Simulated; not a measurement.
# Simulated STM of Fe(100)-c(2x2)-Br, top site

Aim: Tersoff-Hamann images and vacuum spectra of Fe(100)-c(2x2)-Br, top site.

Method: plane-wave DFT, PBE, built-in PAW, in the first sound run; inputs show where later runs differ.

This is a report of a sequence of runs, with most program output left out.

## Step 1: The starting structure

The cell holds 11 atoms: 10 Fe and 1 Br. Its edges and angles: a = 4.059 Å, b = 4.059 Å, c = 25.310 Å, α = 90.0°, β = 90.0°, γ = 90.0°. Vacuum lies along c.

## Step 2: Relaxation

The structure is relaxed first, because levels and dipoles at a surface follow the positions of the outer atoms.

The input, input.yaml:

```yaml
crystal:
  lattice:
    - [4.058792924, 0.0, 0.0]
    - [0.0, 4.058792924, 0.0]
    - [0.0, 0.0, 25.3099058349]
  atoms:
    - { symbol: Fe, position: [0.0, 0.0, 0.3358368876], spin: 2.5 }
    - { symbol: Fe, position: [0.5, 0.5, 0.3358368876], spin: 2.5 }
    - { symbol: Fe, position: [0.0, 0.5, 0.3925340562], spin: 2.5 }
    - { symbol: Fe, position: [0.5, 0.0, 0.3925340562], spin: 2.5 }
    - { symbol: Fe, position: [0.0, 0.0, 0.4492312249], spin: 2.5 }
    - { symbol: Fe, position: [0.5, 0.5, 0.4492312249], spin: 2.5 }
    - { symbol: Fe, position: [0.0, 0.5, 0.5059283936], spin: 2.5 }
    - { symbol: Fe, position: [0.5, 0.0, 0.5059283936], spin: 2.5 }
    - { symbol: Fe, position: [0.0, 0.0, 0.5626255622], spin: 2.5 }
    - { symbol: Fe, position: [0.5, 0.5, 0.5626255622], spin: 2.5 }
    - { symbol: Br, position: [0.0, 0.0, 0.6641631124] }
magnetization:
  spin_polarized: true
kpoints:
  mp_grid: { grid: [7, 7, 1] }
hamiltonian:
  xc: pbe
scf:
  occupations: { method: fermi_dirac, width: 0.1 }
  convergence: { dr2_threshold: 1.0e-08 }
efield:
  axis: 3
  dipole_correction: true
  ramp_position: 0.97
  ramp_width: 0.06
relax:
  f_tol: 0.015
  max_steps: 90
  constraints: [{ sites: [0, 1, 2, 3] }]
output:
  write_potential: true
  write_density: true
  volumetric_format: npy
```

The run is started by

```bash
> dft run input.yaml --threads 4 --pin off --max-ram 12288MiB --backend cpu --events-out ev --progress --plain --runs-dir out
```

It took 2.8 min on 4 threads of Intel Xeon Platinum 8259CL at 2.50GHz (Skylake/Cascade Lake), shared host; peak memory 1.7 GiB; 10 min of CPU time.

Step by step:

```csv
step,energy less that of the first step (eV),largest force component (eV/Å)
1,0.0000,1.8156
2,-0.2754,0.7415
3,-0.3074,0.4691
4,-0.3164,0.0680
5,-0.3169,0.0047
```

The run keeps the 8 symmetry operations that it works with, so distortions that break them were not tested.

The atoms that moved most (Å):

```csv
atom,dx,dy,dz,length
Br11,0.000,0.000,-0.343,0.343
Fe9,0.000,0.000,-0.060,0.060
Fe10,0.000,0.000,-0.041,0.041
Fe7,0.000,0.000,-0.030,0.030
Fe8,0.000,0.000,-0.030,0.030
Fe5,0.000,0.000,-0.007,0.007
```

Numbers from this step:

```
energy at zero smearing        : -47584.5752 eV
total moment                   : 26.48 μB
work function, upper face      : 5.547 eV
work function, lower face      : 3.903 eV
dipole along the normal        : -0.1497 e·Å
step between the vacuum levels : 1.644 eV
```

Site moment by atom:

```csv
atom,site moment (μB)
Fe1,2.97
Fe2,2.98
Fe3,2.41
Fe4,2.41
Fe5,2.41
Fe6,2.41
Fe7,2.39
Fe8,2.39
Fe9,2.77
Fe10,3.03
Br11,0.08
```

The relaxation took 5 steps and lowered the energy by 0.32 eV; the largest force on the free atoms ends at 0.0047 eV/Å.

The work function of the upper face is 5.55 eV.

## Step 3: Band densities for the images

This step: plane-wave DFT, PBE, built-in PAW; Tersoff-Hamann images.

In the Tersoff-Hamann model the current follows the density of the states between the Fermi level and the bias, at the tip's place. That density is a faint tail, so the mesh is dense, empty bands are added and converged tightly, and narrow windows give the spectrum.

The input, input.yaml:

```yaml
crystal:
  lattice:
    - [4.058792924, 0.0, 0.0]
    - [0.0, 4.058792924, 0.0]
    - [0.0, 0.0, 25.3099058349]
  atoms:
    - { symbol: Fe, position: [0.0, 0.0, 0.3358368876], spin: 2.5 }
    - { symbol: Fe, position: [0.5, 0.5, 0.3358368876], spin: 2.5 }
    - { symbol: Fe, position: [0.0, 0.5, 0.3925340562], spin: 2.5 }
    - { symbol: Fe, position: [0.5, 0.0, 0.3925340562], spin: 2.5 }
    - { symbol: Fe, position: [0.0, 0.0, 0.4489654657], spin: 2.5 }
    - { symbol: Fe, position: [0.5, 0.5, 0.4490771327], spin: 2.5 }
    - { symbol: Fe, position: [0.0, 0.5, 0.5047523824], spin: 2.5 }
    - { symbol: Fe, position: [0.5, 0.0, 0.5047523824], spin: 2.5 }
    - { symbol: Fe, position: [0.0, 0.0, 0.560262172], spin: 2.5 }
    - { symbol: Fe, position: [0.5, 0.5, 0.5610252406], spin: 2.5 }
    - { symbol: Br, position: [0.0, 0.0, 0.6506202669] }
magnetization:
  spin_polarized: true
kpoints:
  mp_grid: { grid: [16, 16, 1] }
hamiltonian:
  xc: pbe
scf:
  occupations: { method: fermi_dirac, width: 0.05 }
  convergence: { dr2_threshold: 1.0e-09 }
  n_extra_bands: 23
efield:
  axis: 3
  dipole_correction: true
  ramp_position: 0.97
  ramp_width: 0.06
output:
  band_densities:
    - { e_range: [-0.1, 0] }
    - { e_range: [-0.5, 0] }
    - { e_range: [-1.0, 0] }
    - { e_range: [0, 0.1] }
    - { e_range: [0, 0.5] }
    - { e_range: [0, 1.0] }
    - { e_range: [-2.0, -1.8] }
    - { e_range: [-1.8, -1.6] }
    - { e_range: [-1.6, -1.4] }
    - { e_range: [-1.4, -1.2] }
    - { e_range: [-1.2, -1.0] }
    - { e_range: [-1.0, -0.8] }
    - { e_range: [-0.8, -0.6] }
    - { e_range: [-0.6, -0.4] }
    - { e_range: [-0.4, -0.2] }
    - { e_range: [-0.2, 0.0] }
    - { e_range: [0.0, 0.2] }
    - { e_range: [0.2, 0.4] }
    - { e_range: [0.4, 0.6] }
    - { e_range: [0.6, 0.8] }
    - { e_range: [0.8, 1.0] }
    - { e_range: [1.0, 1.2] }
    - { e_range: [1.2, 1.4] }
    - { e_range: [1.4, 1.6] }
    - { e_range: [1.6, 1.8] }
    - { e_range: [1.8, 2.0] }
  band_residual_tolerance: 0.0001
  dos: { projected: true, e_range: [-5, 4] }
  write_potential: true
  write_density: true
  volumetric_format: npy
```

Run time: 5.4 min. Hardware: 4 threads; peak memory 4.1 GiB.

Numbers from this step:

```
energy at zero smearing        : -47584.5653 eV
total moment                   : 26.79 μB
work function, upper face      : 5.545 eV
work function, lower face      : 3.893 eV
dipole along the normal        : -0.1504 e·Å
decay constant at -0.1 V       : 1.293 Å⁻¹
decay constant at -0.5 V       : 1.301 Å⁻¹
decay constant at -1 V         : 1.355 Å⁻¹
decay constant at +0.1 V       : 1.343 Å⁻¹
decay constant at +0.5 V       : 1.361 Å⁻¹
decay constant at +1 V         : 1.370 Å⁻¹
step between the vacuum levels : 1.652 eV
```

Tip height over the top atom over a1 and a2. Constant current at the density 2.357e-06 e/Å^3, sample bias +0.5 V, tip polarisation 0.4 along the up spin.

Values in Å, 12 rows by 16 columns, each cell a mean:
```
3.76 3.75 3.72 3.67 3.61 3.53 3.45 3.39 3.38 3.42 3.49 3.57 3.64 3.69 3.73 3.76
3.73 3.71 3.68 3.63 3.57 3.49 3.42 3.36 3.34 3.38 3.45 3.53 3.60 3.66 3.70 3.72
3.65 3.64 3.61 3.56 3.50 3.42 3.35 3.29 3.27 3.31 3.38 3.46 3.53 3.59 3.63 3.65
3.56 3.55 3.52 3.47 3.41 3.33 3.26 3.20 3.19 3.23 3.29 3.37 3.44 3.50 3.54 3.56
3.46 3.44 3.41 3.36 3.30 3.23 3.16 3.11 3.10 3.13 3.19 3.27 3.33 3.39 3.43 3.45
3.39 3.38 3.35 3.30 3.24 3.17 3.11 3.06 3.04 3.08 3.14 3.20 3.27 3.32 3.36 3.39
3.41 3.40 3.37 3.32 3.26 3.19 3.12 3.07 3.06 3.09 3.15 3.22 3.29 3.34 3.38 3.41
3.50 3.48 3.45 3.40 3.34 3.27 3.20 3.14 3.13 3.17 3.23 3.30 3.37 3.43 3.47 3.49
3.60 3.59 3.56 3.51 3.45 3.37 3.30 3.24 3.23 3.26 3.33 3.41 3.48 3.54 3.58 3.60
3.69 3.67 3.64 3.59 3.53 3.45 3.38 3.32 3.30 3.34 3.41 3.49 3.56 3.62 3.66 3.68
3.74 3.73 3.70 3.65 3.59 3.51 3.43 3.37 3.36 3.40 3.47 3.55 3.62 3.68 3.72 3.74
3.77 3.76 3.72 3.68 3.61 3.54 3.46 3.40 3.38 3.42 3.49 3.57 3.64 3.70 3.74 3.76
```
Columns: a1 from 0 to 0.967; rows upwards: a2 from 0 to 0.967.

Tip height over the top atom over a1 and a2. Constant current at the density 3.600e-06 e/Å^3, sample bias +1 V.

Ten even steps from '_' (3.20 Å) to '@' (3.67 Å), each cell a mean:
```
@@@@@@@@@@@@%%%%%%####****++++++++++****####%%%%%%@@@@@@@@@@
@@@@@@@@@@@@%%%%####******++++++++++******####%%%%@@@@@@@@@@
@@@@@@@@@@%%%%%%####****++++++++++++++****####%%%%%%@@@@@@@@
@@@@@@%%%%%%%%####****++++==========++++****####%%%%%%%%@@@@
%%%%%%%%%%######****++++======--======++++****######%%%%%%%%
%%%%########****++++====--------------====++++****########%%
########******++++====----::::::::::----====++++******######
**********++++++==----::::..........::::----==++++++********
******++++++====----::::....______....::::----====++++++****
++++++++++====----::::....__________....::::----====++++++++
++++++++++====----::....______________....::----====++++++++
++++++++++====----::::..______________..::::----====++++++++
******++++++====----::....__________....::----====++++++****
**********++++====----::::..........::::----====++++********
########******++++==----::::::::::::::----==++++******######
############****++++====----::::::----====++++****##########
%%%%%%%%%%####****++++======------======++++****####%%%%%%%%
@@@@%%%%%%%%######****++++==========++++****######%%%%%%%%@@
@@@@@@@@%%%%%%####******++++======++++******####%%%%%%@@@@@@
@@@@@@@@@@%%%%%%####******++++++++++******####%%%%%%@@@@@@@@
@@@@@@@@@@@@%%%%%%####****++++++++++****####%%%%%%@@@@@@@@@@
@@@@@@@@@@@@%%%%%%####******++++++******####%%%%%%@@@@@@@@@@
```
Columns: a1 from 0 to 0.967; rows upwards: a2 from 0 to 0.967.

Tip height over the top atom over a1 and a2. Constant current at the density 4.089e-06 e/Å^3, sample bias +1 V, tip polarisation 0.4 along the up spin.

Ten even steps from '0' (3.09 Å) to '9' (3.73 Å), each cell a mean:
```
999999887766555555566778899999
999998887766555555566778889999
999988877665554445556677888999
998888777655544444555677788889
888887766554443334445566778888
777777665544333333344556677777
777666655443222222234455666677
666665544332211111223344556666
655555443322110001122334455555
555544433221100000112233444555
555544433211000000011233444555
555544433221000000012233444555
555554443321100000112334445555
666655544332211111223344555666
777666554433222222233445566677
777776665544332223344556667777
888877766554433333445566777888
888888776655444444455667788888
999988877665544444556677888999
999998887766555555566778889999
999999887766555555566778899999
999999887766655555666778899999
```
Columns: a1 from 0 to 0.967; rows upwards: a2 from 0 to 0.967.

Tip height over the top atom over a1 and a2. Constant current at the density 8.355e-06 e/Å^3, sample bias -1 V, tip polarisation 0.4 along the up spin.

Values in Å, 12 rows by 16 columns, each cell a mean:
```
3.74 3.73 3.70 3.66 3.60 3.53 3.47 3.41 3.40 3.43 3.50 3.56 3.63 3.68 3.72 3.74
3.71 3.70 3.67 3.62 3.56 3.50 3.43 3.38 3.37 3.40 3.46 3.53 3.59 3.65 3.68 3.70
3.64 3.63 3.60 3.56 3.50 3.43 3.36 3.31 3.30 3.33 3.39 3.46 3.53 3.58 3.62 3.64
3.56 3.55 3.52 3.47 3.41 3.34 3.27 3.22 3.21 3.24 3.31 3.38 3.44 3.50 3.54 3.56
3.47 3.46 3.43 3.38 3.32 3.25 3.18 3.12 3.11 3.15 3.21 3.28 3.35 3.40 3.44 3.46
3.42 3.40 3.37 3.32 3.26 3.19 3.12 3.07 3.06 3.09 3.15 3.22 3.29 3.35 3.39 3.41
3.43 3.42 3.39 3.34 3.28 3.21 3.14 3.09 3.07 3.11 3.17 3.24 3.31 3.36 3.40 3.43
3.50 3.49 3.46 3.41 3.35 3.28 3.21 3.16 3.15 3.18 3.24 3.32 3.38 3.44 3.48 3.50
3.60 3.58 3.56 3.51 3.45 3.38 3.31 3.26 3.25 3.28 3.34 3.41 3.48 3.53 3.57 3.59
3.67 3.66 3.63 3.59 3.53 3.46 3.39 3.34 3.33 3.36 3.42 3.49 3.56 3.61 3.65 3.67
3.73 3.71 3.68 3.64 3.58 3.51 3.45 3.40 3.38 3.42 3.48 3.55 3.61 3.66 3.70 3.72
3.75 3.74 3.71 3.66 3.61 3.54 3.47 3.42 3.41 3.44 3.50 3.57 3.63 3.69 3.72 3.74
```
Columns: a1 from 0 to 0.967; rows upwards: a2 from 0 to 0.967.

Density over a1 and a2. Constant height 3.5 Å over the top atom, sample bias +0.5 V.

Values in units of 1e-6 e/Å³, 12 rows by 16 columns, each cell a mean:
```
3.8 3.7 3.3 2.9 2.5 2.1 1.7 1.5 1.5 1.6 1.9 2.2 2.7 3.1 3.5 3.7
3.4 3.3 3.0 2.7 2.3 1.9 1.6 1.4 1.4 1.5 1.7 2.1 2.5 2.8 3.2 3.4
2.8 2.7 2.5 2.2 1.9 1.6 1.4 1.2 1.2 1.3 1.5 1.8 2.1 2.4 2.6 2.8
2.2 2.2 2.0 1.8 1.6 1.4 1.2 1.1 1.1 1.1 1.3 1.5 1.7 1.9 2.1 2.2
1.7 1.7 1.6 1.4 1.3 1.1 1.0 0.9 0.9 1.0 1.1 1.2 1.4 1.5 1.6 1.7
1.5 1.5 1.4 1.3 1.2 1.0 0.9 0.9 0.9 0.9 1.0 1.1 1.2 1.3 1.4 1.5
1.6 1.5 1.4 1.3 1.2 1.1 1.0 0.9 0.9 0.9 1.0 1.1 1.3 1.4 1.5 1.6
1.9 1.8 1.7 1.6 1.4 1.2 1.1 1.0 1.0 1.0 1.1 1.3 1.5 1.6 1.8 1.9
2.5 2.4 2.2 2.0 1.7 1.5 1.3 1.1 1.1 1.2 1.4 1.6 1.8 2.1 2.3 2.4
3.1 3.0 2.7 2.4 2.1 1.7 1.5 1.3 1.3 1.4 1.6 1.9 2.2 2.6 2.8 3.0
3.6 3.5 3.2 2.8 2.4 2.0 1.7 1.5 1.4 1.5 1.8 2.2 2.6 3.0 3.3 3.6
3.9 3.7 3.4 3.0 2.5 2.1 1.7 1.5 1.5 1.6 1.9 2.3 2.7 3.2 3.6 3.8
```
Columns: a1 from 0 to 0.967; rows upwards: a2 from 0 to 0.967.

The local density of states 4 A over the top atom by energy, zero at the Fermi level; values in e/(Å³ eV):

```csv
energy (eV),mean over the cell,over Br (atom 11)
-1.90,6.6e-7,9.4e-7
-1.70,2.9e-7,2.6e-7
-1.50,3.5e-7,4.1e-7
-1.30,5.5e-7,4.6e-7
-1.10,8.2e-7,1.1e-6
-0.90,1.7e-6,3.2e-6
-0.70,6.8e-7,1.3e-6
-0.50,9.1e-7,1.9e-6
-0.30,2.9e-6,5.1e-6
-0.10,1.8e-6,3.3e-6
-0.05,1.7e-6,3.1e-6
0.05,1.0e-6,2.2e-6
0.10,1.2e-6,2.6e-6
0.30,9.3e-7,1.6e-6
0.50,6.8e-7,4.4e-7
0.70,1.3e-6,1.9e-6
0.90,4.9e-7,2.5e-7
1.10,2.7e-6,3.3e-6
1.30,6.7e-6,8.6e-6
1.50,6.4e-6,9.1e-6
1.70,4.1e-6,7.0e-6
1.90,9.9e-6,1.6e-5
```

Spin polarisation of the vacuum states at 4 A against energy, zero at the Fermi level:

```csv
energy (eV),mean over the cell,over Br (atom 11)
-1.90,-0.215,-0.519
-1.70,0.521,0.286
-1.50,0.233,0.278
-1.30,0.531,0.278
-1.10,0.491,0.504
-0.90,0.712,0.789
-0.70,0.487,0.523
-0.50,0.776,0.768
-0.30,0.962,0.959
-0.10,0.974,0.981
-0.05,0.979,0.979
0.05,0.944,0.963
0.10,0.962,0.975
0.30,0.688,0.864
0.50,-0.570,0.541
0.70,0.400,0.931
0.90,-0.137,0.388
1.10,0.791,0.891
1.30,0.741,0.905
1.50,0.372,0.504
1.70,-0.441,-0.430
1.90,-0.0777,-0.0533
```

States from 0 to 0.5 eV. Table of planar mean of the window's density by height over the top atom:

```csv
height over the top atom (Å),planar mean of the window's density (e/Å³)
1.50,4.4e-4
1.75,2.3e-4
2.00,1.1e-4
2.25,5.8e-5
2.50,2.9e-5
2.75,1.5e-5
3.00,7.5e-6
3.25,3.8e-6
3.50,1.9e-6
3.75,9.6e-7
4.00,4.9e-7
4.25,2.5e-7
4.50,1.3e-7
4.75,6.4e-8
5.00,3.3e-8
5.25,1.7e-8
5.50,8.6e-9
5.75,4.5e-9
6.00,2.3e-9
6.25,1.2e-9
6.50,6.9e-10
6.75,4.2e-10
7.00,3.1e-10
```

Projected DOS per atom over height of the atomic layer and energy from the Fermi level. Layers: Fe2 Fe2 Fe2 Fe2 Fe2 Br from below.

Values in states/eV, 22 rows by 6 columns, each cell a mean:
```
0.17 0.20 0.20 0.22 0.18 0.04
0.22 0.28 0.27 0.29 0.25 0.06
0.26 0.34 0.36 0.36 0.30 0.07
0.27 0.67 0.69 0.66 0.33 0.07
0.83 1.92 1.75 2.02 1.28 0.20
1.20 1.68 1.83 1.87 1.32 0.15
1.89 1.43 1.01 1.22 1.43 0.18
1.21 0.67 0.71 0.51 1.28 0.19
1.79 0.38 0.69 0.28 1.64 0.21
1.55 0.66 0.62 0.67 1.06 0.14
0.90 1.50 1.63 1.61 1.01 0.27
1.29 2.04 1.93 2.34 1.52 0.43
1.83 3.88 3.83 4.06 1.93 0.72
1.94 2.19 1.33 1.49 1.40 0.87
1.95 1.17 1.38 1.25 2.03 1.65
2.20 1.34 1.43 1.24 1.76 1.44
2.77 1.22 1.36 1.48 2.10 1.98
1.75 1.36 2.04 1.32 1.65 1.75
1.44 1.12 0.71 1.15 1.94 1.92
1.21 1.07 0.87 0.82 1.20 1.20
0.59 0.80 1.00 0.87 0.97 0.75
0.26 0.41 0.50 0.42 0.35 0.27
```
Columns: height of the atomic layer (Å) from 8.5 to 16.5 (not evenly spaced); rows upwards: energy from the Fermi level (eV) from -4.97 to 3.85.

Site moment by atom:

```csv
atom,site moment (μB)
Fe1,2.98
Fe2,3.00
Fe3,2.44
Fe4,2.44
Fe5,2.47
Fe6,2.45
Fe7,2.43
Fe8,2.43
Fe9,2.80
Fe10,3.05
Br11,0.09
```

Spin density in the ca plane at fractional y = 0.000, with atoms of Fe and Br within 0.2 Å of it.

Ten even steps from '0' (0.0 e/Å³) to '9' (6.0 e/Å³), each cell a mean:
```
00155100002530000036200000000000000000000000
00010000000000000001000000000000000000000000
00000000000000000000000000000000000000000000
00000001000000010000000000000000000000000000
00000015300000253000000000000000000000000000
00000027510000484000000000000000000000000000
00000002100000121000000000000000000000000000
00000000000000000000000000000000000000000000
00000000000000000000000000000000000000000000
00122000001210000012100000000000000000000000
00288100003851000059300000000000000000000000
```
Columns run along c (16.0 Å, from fractional 0.29 to 0.92 of the cell), rows up along a (4.1 Å). Atoms in or near the plane, at fractional coordinates: Fe at (0.34, 0.00), Fe at (0.39, 0.50), Fe at (0.45, 0.00), Fe at (0.50, 0.50), Fe at (0.56, 0.00), Br at (0.65, 0.00).

(Continued in part 2 of 2.)

[Logs are printed without paths, hosts, clocks, repeated set-up lines and the standing remarks that a program may print on its own settings, such as how far it seeks lower states.]

[Hosts, paths, dates, database ids (printed as entryN), source tags and the programs' standing remarks are cut or masked in the printed files.]
